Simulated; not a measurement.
# LiF (001) on Pd(100): work function and capacitance, part 2 of 5

Aim: how a film of LiF (001) changes the work function of Pd(100), and how thick it looks to a field.

Plane-wave DFT, PBE-D3(BJ), built-in PAW.

So far, work function, upper face (eV): step 2 (the bare metal) 5.03.

### 3. Film on the metal, relaxed, 6 atoms, units 1

System of this step: 1 unit of LiF (001) on Pd(100). The cell holds 6 atoms: 4 Pd, 1 Li and 1 F. Cell: a = 2.850 Å, b = 2.850 Å, c = 25.730 Å, α = 90.0°, β = 90.0°, γ = 90.0°. Regions: metal, 4 atoms (4 Pd); film, 2 atoms (1 Li and 1 F). Vacuum lies along c.

The structure is relaxed first, because levels and dipoles at a surface follow the positions of the outer atoms.

The input, input.yaml:

```yaml
crystal:
  lattice:
    - [2.84964033, 0.0, 0.0]
    - [0.0, 2.84964033, 0.0]
    - [0.0, 0.0, 25.7302648962]
  atoms:
    - { symbol: Pd, position: [0.5, 0.5, 0.3497826406] }
    - { symbol: Pd, position: [0.0, 0.0, 0.4232663367] }
    - { symbol: Pd, position: [0.5, 0.5, 0.4967500328] }
    - { symbol: Pd, position: [0.0, 0.0, 0.5702337289] }
    - { symbol: Li, position: [0.5, 0.5, 0.6502173594] }
    - { symbol: F, position: [0.0, 0.0, 0.6502173594] }
kpoints:
  mp_grid: { grid: [12, 12, 1] }
hamiltonian:
  xc: pbe
  dispersion: d3bj
scf:
  occupations: { method: fermi_dirac, width: 0.1 }
  convergence: { dr2_threshold: 1.0e-09 }
efield:
  axis: 3
  dipole_correction: true
  ramp_position: 0.97
  ramp_width: 0.06
relax:
  f_tol: 0.01
  max_steps: 90
  constraints: [{ sites: [0, 1] }]
output:
  write_potential: true
  write_density: true
  volumetric_format: npy
```

On the command line:

```console
$ dft run input.yaml --threads 8 --pin off --max-ram 12288MiB --backend cpu --events-out ev --progress --plain --runs-dir out
```

Numbers of over 12 decimals in the logs are rounded to 6 here.

The program printed:

```text
[...]
Crystal: 6 atoms, lattice volume = 208.941 Å³
Basis set: ecut = 420 eV, 4113 PW (Γ), exchange–correlation on 40×40×360 points (8 copies of the dense FFT grid, shifted against one another)
Bands: 50, of which v1, the nominal top of the filled ones, is band 41 counted from 1 (40 counted from 0)
Symmetry: 8 space group operations
[...]
k-points: 28 of 144
[...]
SCF iter   1: F=—  HF=-28907.616016 eV  |F-HF|=—  |Δ(HF+E_count)|=         —  Δρ=6.01e-3  dr2=3.43e-1  ethr=1.77e-3  p=0.145 e·Å  D=1.25e-1 V/Å  ΔV_dip=-3.23 eV  dr2_dipole=6.49e-3  V_vac-E_F(+/−)=1.56/4.78 eV  ⟨swp⟩=8.4  Hψ=5928  notcnv=0  defer=14
[...]
SCF iter  14: F=-28907.608390 eV  HF=-28907.608390 eV  |F-HF|=1.99e-9  |Δ(HF+E_count)|=   1.73e-9  Δρ=4.27e-7  dr2=7.27e-10  ethr=1.22e-12  p=0.149 e·Å  D=1.29e-1 V/Å  ΔV_dip=-3.32 eV  dr2_dipole=2.96e-11  V_vac-E_F(+/−)=1.73/5.05 eV  ⟨swp⟩=8.0  Hψ=7806  notcnv=0
SCF 1 converged in 14 iterations: F = -28907.608390 eV  dr2 = 7.27e-10
[...]
relax step   1: F+E_penalty+E_count = -28907.60838997 eV  Δ(F+E_penalty+E_count) = +0.000e0 eV  max|allowed force component| = 3.050e0 eV/Å  Δτ_max = 0.0000 Å  (14 SCF iters, accepted)
[...]
SCF iter  14: F=-28907.927893 eV  HF=-28907.927893 eV  |F-HF|=1.80e-8  |Δ(HF+E_count)|=   1.44e-8  Δρ=3.97e-7  dr2=6.76e-10  ethr=1.22e-12  p=0.072 e·Å  D=6.26e-2 V/Å  ΔV_dip=-1.61 eV  dr2_dipole=1.03e-13  V_vac-E_F(+/−)=3.42/5.03 eV  ⟨swp⟩=8.0  Hψ=8011  notcnv=0
SCF 2 converged in 14 iterations: F = -28907.927893 eV  dr2 = 6.76e-10
relax step   2: F+E_penalty+E_count = -28907.92789296 eV  Δ(F+E_penalty+E_count) = -3.195e-1 eV  max|allowed force component| = 1.181e0 eV/Å  Δτ_max = 0.0948 Å  (14 SCF iters, accepted)
[...]
SCF iter  13: F=-28908.036348 eV  HF=-28908.036348 eV  |F-HF|=5.93e-10  |Δ(HF+E_count)|=   2.08e-9  Δρ=4.32e-7  dr2=7.58e-10  ethr=1.22e-12  p=0.037 e·Å  D=3.24e-2 V/Å  ΔV_dip=-0.83 eV  dr2_dipole=1.01e-11  V_vac-E_F(+/−)=4.19/5.03 eV  ⟨swp⟩=7.9  Hψ=7577  notcnv=0
SCF 3 converged in 13 iterations: F = -28908.036348 eV  dr2 = 7.58e-10
relax step   3: F+E_penalty+E_count = -28908.03634787 eV  Δ(F+E_penalty+E_count) = -1.085e-1 eV  max|allowed force component| = 3.177e-1 eV/Å  Δτ_max = 0.1235 Å  (13 SCF iters, accepted)
[...]
relax step   4: F+E_penalty+E_count = -28908.07376674 eV  Δ(F+E_penalty+E_count) = -3.742e-2 eV  max|allowed force component| = 7.729e-2 eV/Å  Δτ_max = 0.1939 Å  (13 SCF iters, accepted)
SCF iter   1: F=—  HF=-28908.085584 eV  |F-HF|=—  |Δ(HF+E_count)|=         —  Δρ=2.92e-3  dr2=1.15e-1  ethr=1.17e-3  p=0.038 e·Å  D=3.25e-2 V/Å  ΔV_dip=-0.84 eV  dr2_dipole=2.30e-2  V_vac-E_F(+/−)=4.18/5.02 eV  ⟨swp⟩=4.0  Hψ=3129  notcnv=0  defer=59
[...]
SCF iter  13: F=-28908.077311 eV  HF=-28908.077311 eV  |F-HF|=1.53e-9  |Δ(HF+E_count)|=   5.91e-9  Δρ=3.10e-7  dr2=4.38e-10  ethr=1.22e-12  p=0.039 e·Å  D=3.34e-2 V/Å  ΔV_dip=-0.86 eV  dr2_dipole=1.00e-12  V_vac-E_F(+/−)=4.17/5.03 eV  ⟨swp⟩=7.8  Hψ=7532  notcnv=0
SCF 5 converged in 13 iterations: F = -28908.077311 eV  dr2 = 4.38e-10
relax step   5: F+E_penalty+E_count = -28908.07731110 eV  Δ(F+E_penalty+E_count) = -3.544e-3 eV  max|allowed force component| = 9.155e-3 eV/Å  Δτ_max = 0.0895 Å  (13 SCF iters, accepted)
NSCF: frozen V_eff on 28 k-points
[...]
WARN: The output density's exchange-correlation potential varies sharply where the density is thin. Do not read a vacuum level from v_tot or v_xc, or from such a field of the output density. On a cell that repeats whose density bears no net charge and no dipole along the vacuum's axis use v_es (v_loc + v_h of the components); under efield.dipole_correction with no amplitude use v_es + v_field, which holds any externa [...]
SCF converged after 13 iterations
Free energy (F): -28908.077311 eV
[...]
Internal energy: -28907.817410 eV  (E = F + TS)
E sigma→0 (E₀):  -28907.947361 eV
Entropy (-TS):   -0.259901 eV (-43.317 meV/atom)
Fermi energy:    3.026641 eV
Dipole field:    D = 0.033426 V/Å  (p = 0.038596 e·Å, saw-weighted, corrected)
Work function:   Φ+ = 4.1700 eV   Φ− = 5.0300 eV
[...]
--- Forces (eV/Å), atoms counted from 1 ---
  atom   1  Pd    -0.00000000     0.00000000     0.23245668
  atom   2  Pd    -0.00000000     0.00000000    -0.23176954
  atom   3  Pd     0.00000000     0.00000000    -0.00726623
  atom   4  Pd     0.00000000     0.00000000    -0.00037698
  atom   5  Li     0.00000000     0.00000000    -0.00220139
  atom   6  F     -0.00000000     0.00000000     0.00915486
  max |Σ_I F_I| component: 2.60e-6 eV/Å
--- Band table (eV; the first three rows and the last of 28) ---
  k-point 0: bands = [... 37 lower, 2.3423, 2.3423, 2.6896, 2.7273, 2.9699, 3.0884, 3.0884, 4.6700, ... 5 higher]
  k-point 1: bands = [... 37 lower, 2.2168, 2.5053, 2.6209, 2.6250, 2.9242, 3.0860, 3.1311, 4.9637, ... 5 higher]
  k-point 2: bands = [... 37 lower, 2.1433, 2.2412, 2.4664, 2.5010, 2.9283, 3.1516, 3.5000, 5.6404, ... 5 higher]
  k-point 27: bands = [... 37 lower, 3.0149, 3.0424, 3.3408, 3.4334, 6.9700, 6.9700, 9.4508, 9.4508, ... 5 higher]
--- Relaxed structure (5 steps of the walk, 5 accepted, 0 SCFs on fresh bases) ---
  F+E_penalty+E_count = -28908.07731110 eV   max|allowed force component| = 9.155e-3 eV/Å
  atoms:
    - { symbol: Pd, position: [0.5, 0.5, 0.349783] }
    - { symbol: Pd, position: [0.0, 0.0, 0.4232663367] }
    - { symbol: Pd, position: [0.5, 0.5, 0.494497] }
    - { symbol: Pd, position: [0, 0.0, 0.566690] }
    - { symbol: Li, position: [0.5, 0.5, 0.661790] }
    - { symbol: F, position: [0, 0.0, 0.666612] }
```

It took 18 s on 8 threads of Arm Neoverse V2, shared host; peak memory 0.79 GiB.

The steps of the relaxation:

```tsv
step	energy less that of the first step (eV)	largest force component (eV/Å)
1	0.0000	3.0500
2	-0.3195	1.1813
3	-0.4280	0.3177
4	-0.4654	0.0773
5	-0.4689	0.0092
```

Forces are held to the 8 operations that the run works with; a distortion that breaks them can't arise in this run.

The atoms that moved most (Å):

```tsv
atom	dx	dy	dz	length
F6	0.000	0.000	0.422	0.422
Li5	0.000	0.000	0.298	0.298
Pd4	0.000	0.000	-0.091	0.091
Pd3	0.000	0.000	-0.058	0.058
```

Final coordinates:

```xyz
6
Lattice="2.8496 0.0000 0.0000 0.0000 2.8496 0.0000 0.0000 0.0000 25.7303" Properties=species:S:1:pos:R:3
Pd    1.4248    1.4248    9.0000
Pd    0.0000    0.0000   10.8908
Pd    1.4248    1.4248   12.7235
Pd    0.0000    0.0000   14.5811
Li    1.4248    1.4248   17.0280
F     0.0000    0.0000   17.1521
```

This step gave:

```yaml
energy_at_zero_smearing: -28907.9474 eV
work_function_upper_face: 4.170 eV
work_function_lower_face: 5.030 eV
dipole_along_the_normal: 0.03860 e·Å
step_between_the_vacuum_levels: -0.8600 eV
```

Running mean over 1.891 and then 2.015 Å of the planar mean; the ramp of the sawtooth is left out. The electron's electrostatic potential energy less the Fermi level by z:

```tsv
z (Å)	electron's electrostatic potential energy less the Fermi level (eV)
4	5.03
5	5.02
6	4.94
7	3.66
8	-1.31
9	-6.41
10	-7.86
11	-8.22
12	-8.40
13	-8.25
14	-7.89
15	-5.41
16	-2.79
17	-2.28
18	0.238
19	3.42
20	4.15
21	4.17
22	4.17
```

The relaxation took 5 steps and lowered the energy by 0.47 eV; the largest force on the free atoms ends at 0.0092 eV/Å.

The work function is now 4.17 eV, -0.86 eV from the bare metal.

### 4. Atoms held, 6 atoms, units 1, field 0.1 V/Å

A sawtooth potential applies the field, turning back in the middle of the vacuum. With the dipole correction the typed value is the field outside the slab. The induced dipole is small, so the SCF threshold is tight.

The input, input.yaml:

```yaml
crystal:
  lattice:
    - [2.84964033, 0.0, 0.0]
    - [0.0, 2.84964033, 0.0]
    - [0.0, 0.0, 25.7302648962]
  atoms:
    - { symbol: Pd, position: [0.5, 0.5, 0.3497826406] }
    - { symbol: Pd, position: [0.0, 0.0, 0.4232663367] }
    - { symbol: Pd, position: [0.5, 0.5, 0.4944965394] }
    - { symbol: Pd, position: [0.0, 0.0, 0.5666902075] }
    - { symbol: Li, position: [0.5, 0.5, 0.6617898425] }
    - { symbol: F, position: [0.0, 0.0, 0.6666117305] }
kpoints:
  mp_grid: { grid: [12, 12, 1] }
hamiltonian:
  xc: pbe
  dispersion: d3bj
scf:
  occupations: { method: fermi_dirac, width: 0.1 }
  convergence: { dr2_threshold: 1.0e-10 }
efield:
  axis: 3
  dipole_correction: true
  ramp_position: 0.97
  ramp_width: 0.06
  amplitude: 0.1
output:
  write_potential: true
  write_density: true
  volumetric_format: npy
```

The program printed:

```text
[...]
Crystal: 6 atoms, lattice volume = 208.941 Å³
Basis set: ecut = 420 eV, 4113 PW (Γ)
Bands: 50, of which v1, the nominal top of the filled ones, is band 41 counted from 1 (40 counted from 0)
Symmetry: 8 space group operations
[...]
k-points: 28 of 144
[...]
SCF iter   1: F=—  HF=-28914.953937 eV  |F-HF|=—  |Δ(HF+E_count)|=         —  Δρ=1.10e-1  dr2=6.33e1  ethr=3.10e-3  p=0.049 e·Å  D=4.22e-2 V/Å  ΔV_dip=-1.09 eV  dr2_dipole=9.04e0  V_vac-E_F(+/−)=3.38/2.11 eV  ⟨swp⟩=9.0  Hψ=6040  notcnv=0  defer=6
[...]
SCF iter  17: F=-28908.083314 eV  HF=-28908.083314 eV  |F-HF|=1.46e-10  |Δ(HF+E_count)|=  7.71e-10  Δρ=1.14e-7  dr2=4.93e-11  ethr=1.00e-12  p=0.083 e·Å  D=7.16e-2 V/Å  ΔV_dip=-1.84 eV  dr2_dipole=1.30e-11  V_vac-E_F(+/−)=4.87/4.36 eV  ⟨swp⟩=15.0  Hψ=5932  notcnv=0
SCF 1 converged in 17 iterations: F = -28908.083314 eV  dr2 = 4.93e-11
[...]
SCF converged after 17 iterations
Free energy (F): -28908.083314 eV
[...]
Internal energy: -28907.823308 eV  (E = F + TS)
E sigma→0 (E₀):  -28907.953311 eV
Entropy (-TS):   -0.260006 eV (-43.334 meV/atom)
Fermi energy:    2.993182 eV
Dipole field:    D = 0.071564 V/Å  (p = 0.082634 e·Å, saw-weighted, corrected)
Work function:   not extracted (applied field tilts the vacuum); planar V_es + V_field profile in the machine report
[...]
--- Band table (eV; the first three rows and the last of 28) ---
  k-point 0: bands = [... 37 lower, 2.3087, 2.3087, 2.6565, 2.6936, 2.9363, 3.0549, 3.0549, 4.6315, ... 5 higher]
  k-point 1: bands = [... 37 lower, 2.1817, 2.4716, 2.5886, 2.5913, 2.8906, 3.0519, 3.0975, 4.9254, ... 5 higher]
  k-point 2: bands = [... 37 lower, 2.1084, 2.2083, 2.4327, 2.4674, 2.8947, 3.1180, 3.4658, 5.6013, ... 5 higher]
  k-point 27: bands = [... 37 lower, 2.9813, 3.0091, 3.3071, 3.3996, 6.9368, 6.9368, 9.4176, 9.4176, ... 5 higher]
```

Wall time 5.9 s (8 threads); peak memory 0.82 GiB; 45 s of CPU time.

In the SCF lines HF is the Harris–Foulkes energy and dr2 the Hartree energy of the density residual, in eV; the loop may stop once dr2 is under the threshold and the program's other checks hold. Hψ counts applications of the Hamiltonian.

This step gave:

* energy at zero smearing: -28907.9533 eV
* dipole along the normal: 0.08263 e·Å

The dipole is 0.0826 e·Å.

### 5. Single point, 6 atoms, units 1, field -0.1 V/Å

input.yaml, as its differences from that of step 4:

```diff
@@ -25,3 +25,3 @@
   ramp_width: 0.06
-  amplitude: 0.1
+  amplitude: -0.1
 output:
```

The program printed:

```text
[...]
Crystal: 6 atoms, lattice volume = 208.941 Å³
Basis set: ecut = 420 eV, 4113 PW (Γ)
Bands: 50, of which v1, the nominal top of the filled ones, is band 41 counted from 1 (40 counted from 0)
Symmetry: 8 space group operations
[...]
k-points: 28 of 144
[...]
SCF iter   1: F=—  HF=-28914.917987 eV  |F-HF|=—  |Δ(HF+E_count)|=         —  Δρ=1.10e-1  dr2=6.64e1  ethr=3.10e-3  p=-0.049 e·Å  D=-4.22e-2 V/Å  ΔV_dip=1.09 eV  dr2_dipole=1.08e1  V_vac-E_F(+/−)=2.19/3.47 eV  ⟨swp⟩=8.8  Hψ=6030  notcnv=0  defer=5
[...]
SCF iter  17: F=-28908.075593 eV  HF=-28908.075593 eV  |F-HF|=1.64e-10  |Δ(HF+E_count)|=   1.62e-9  Δρ=8.07e-8  dr2=2.68e-11  ethr=1.00e-12  p=-0.005 e·Å  D=-4.68e-3 V/Å  ΔV_dip=0.12 eV  dr2_dipole=4.89e-12  V_vac-E_F(+/−)=3.40/5.65 eV  ⟨swp⟩=15.3  Hψ=5682  notcnv=0
SCF 1 converged in 17 iterations: F = -28908.075593 eV  dr2 = 2.68e-11
[...]
SCF converged after 17 iterations
Free energy (F): -28908.075593 eV
[...]
Internal energy: -28907.815790 eV  (E = F + TS)
E sigma→0 (E₀):  -28907.945692 eV
Entropy (-TS):   -0.259803 eV (-43.300 meV/atom)
Fermi energy:    3.059121 eV
Dipole field:    D = -0.004684 V/Å  (p = -0.005409 e·Å, saw-weighted, corrected)
Work function:   not extracted (applied field tilts the vacuum); planar V_es + V_field profile in the machine report
[...]
--- Band table (eV; the first three rows and the last of 28) ---
  k-point 0: bands = [... 37 lower, 2.3750, 2.3750, 2.7215, 2.7600, 3.0025, 3.1210, 3.1210, 4.7054, ... 5 higher]
  k-point 1: bands = [... 37 lower, 2.2509, 2.5380, 2.6521, 2.6576, 2.9568, 3.1189, 3.1636, 4.9986, ... 5 higher]
  k-point 2: bands = [... 37 lower, 2.1771, 2.2732, 2.4991, 2.5337, 2.9609, 3.1842, 3.5331, 5.6750, ... 5 higher]
  k-point 27: bands = [... 37 lower, 3.0475, 3.0748, 3.3734, 3.4662, 7.0022, 7.0022, 9.4831, 9.4831, ... 5 higher]
```

Elapsed: 6 s, on 8 threads; peak memory 0.82 GiB; 45 s of CPU time.

This step gave:

- energy at zero smearing: -28907.9457 eV
- dipole along the normal: -0.005409 e·Å

The dipole is -0.00541 e·Å.

### 6. Response with the atoms held, 6 atoms, units 1

This step: plane-wave DFT, PBE-D3(BJ), built-in PAW; a film on a metal in a field, atoms held.

The two fields give this film's response with the atoms held: the electronic part.

Numbers from this step:

* equivalent conductor thickness p/(ε₀AE): 9.809 Å
* distance between the outer atoms: 8.152 Å
* vacuum-equivalent thickness: -0.1313 Å
* film thickness: 2.571 Å

Local field over the applied field, running mean. From the potentials at -0.1 and 0.1 V/Å; running mean over 1.891 and then 2.015 Å. Local field over applied field against z:

z (Å), local field over applied field and a bar from the least value:
```
        5      0.987 ##############################
        6      0.925 ############################
        7      0.696 #####################
        8      0.317 ##########
        9      0.052 ##
       10     -0.003 
       11      0.004 
       12      0.002 
       13     -0.001 
       14      0.013 
       15      0.112 ###
       16      0.257 ########
       17      0.385 ############
       18      0.609 ##################
       19      0.863 ##########################
       20      0.977 #############################
       21      0.997 ##############################
```

The induced electron density oscillates, so the rows of the table below give means over windows of 0.5 Å about each position, cut where the curve ends. Its maxima inside the range that stand out by 2 % of the span (Å: e/Å³ per V/Å): 8.00: 0.00427, 9.01: 3.3e-4, 9.58: -1.4e-4, 10.58: 3.0e-4, 11.15: 2.6e-4, 13.29: 2.1e-4, 14.29: 5.8e-4, 14.87: 3.5e-4, 16.44: 0.00160, 17.15: 6.0e-5. Its minima: 8.72: -4.9e-4, 9.29: -3.7e-4, 10.01: -3.5e-4, 10.86: -1.6e-4, 12.44: -1.1e-4, 13.87: -2.1e-4, 14.58: -6.8e-4, 15.44: -0.00329, 17.01: -8.4e-4, 17.87: -0.00363.

Electrons, planar mean, per unit field. The induced electron density by z; means over each step:

```tsv
z (Å)	induced electron density (e/Å³ per V/Å)
4.5	1.8e-5
5.0	4.9e-5
5.5	1.3e-4
6.0	3.3e-4
6.5	8.0e-4
7.0	0.00177
7.5	0.00330
8.0	0.00399
8.5	1.0e-3
9.0	-1.0e-5
9.5	-2.3e-4
10.0	-2.9e-4
10.5	9.5e-5
11.0	5.2e-5
11.5	6.6e-5
12.0	2.2e-5
12.5	-8.1e-5
13.0	1.3e-5
13.5	7.4e-5
14.0	5.2e-5
14.5	-1.1e-4
15.0	-9.4e-4
15.5	-0.00284
16.0	-4.5e-4
16.5	0.00127
17.0	-2.5e-4
17.5	-0.00187
18.0	-0.00322
18.5	-0.00172
19.0	-6.8e-4
19.5	-2.4e-4
20.0	-8.2e-5
20.5	-2.7e-5
21.0	-8.9e-6
21.5	-3.1e-6
```

By hand: between -0.1 and 0.1 V/Å the dipole changes by 0.08804 e·Å, a slope of 0.4402 e·Å²/V. A perfect conductor of thickness t has p = ε₀AEt, so t = 180.95 × 0.4402 / 8.120 = 9.81 Å (e/ε₀ = 180.95 V·Å, A in Å²).

From the metal's top layer to the film's top atom it is 2.6 Å, gap included. Seen from far outside, the potential is that of a bare conductor whose surface lies 0.13 Å over the top atom: the vacuum-equivalent thickness, -0.13 Å.

[end of part 2 of 5]

[Logs are printed without paths, hosts, clocks, repeated set-up lines and the standing remarks that a program may print on its own settings, such as how far it seeks lower states.]

[Hosts, paths, dates, database ids (printed as entryN), source tags and the programs' standing remarks are cut or masked in the printed files.]

[Maps of the electrostatic potential energy from the program leave out the sawtooth potential of an applied field or a dipole correction, so their vacuum need not be flat; planar profiles and work functions include it.]
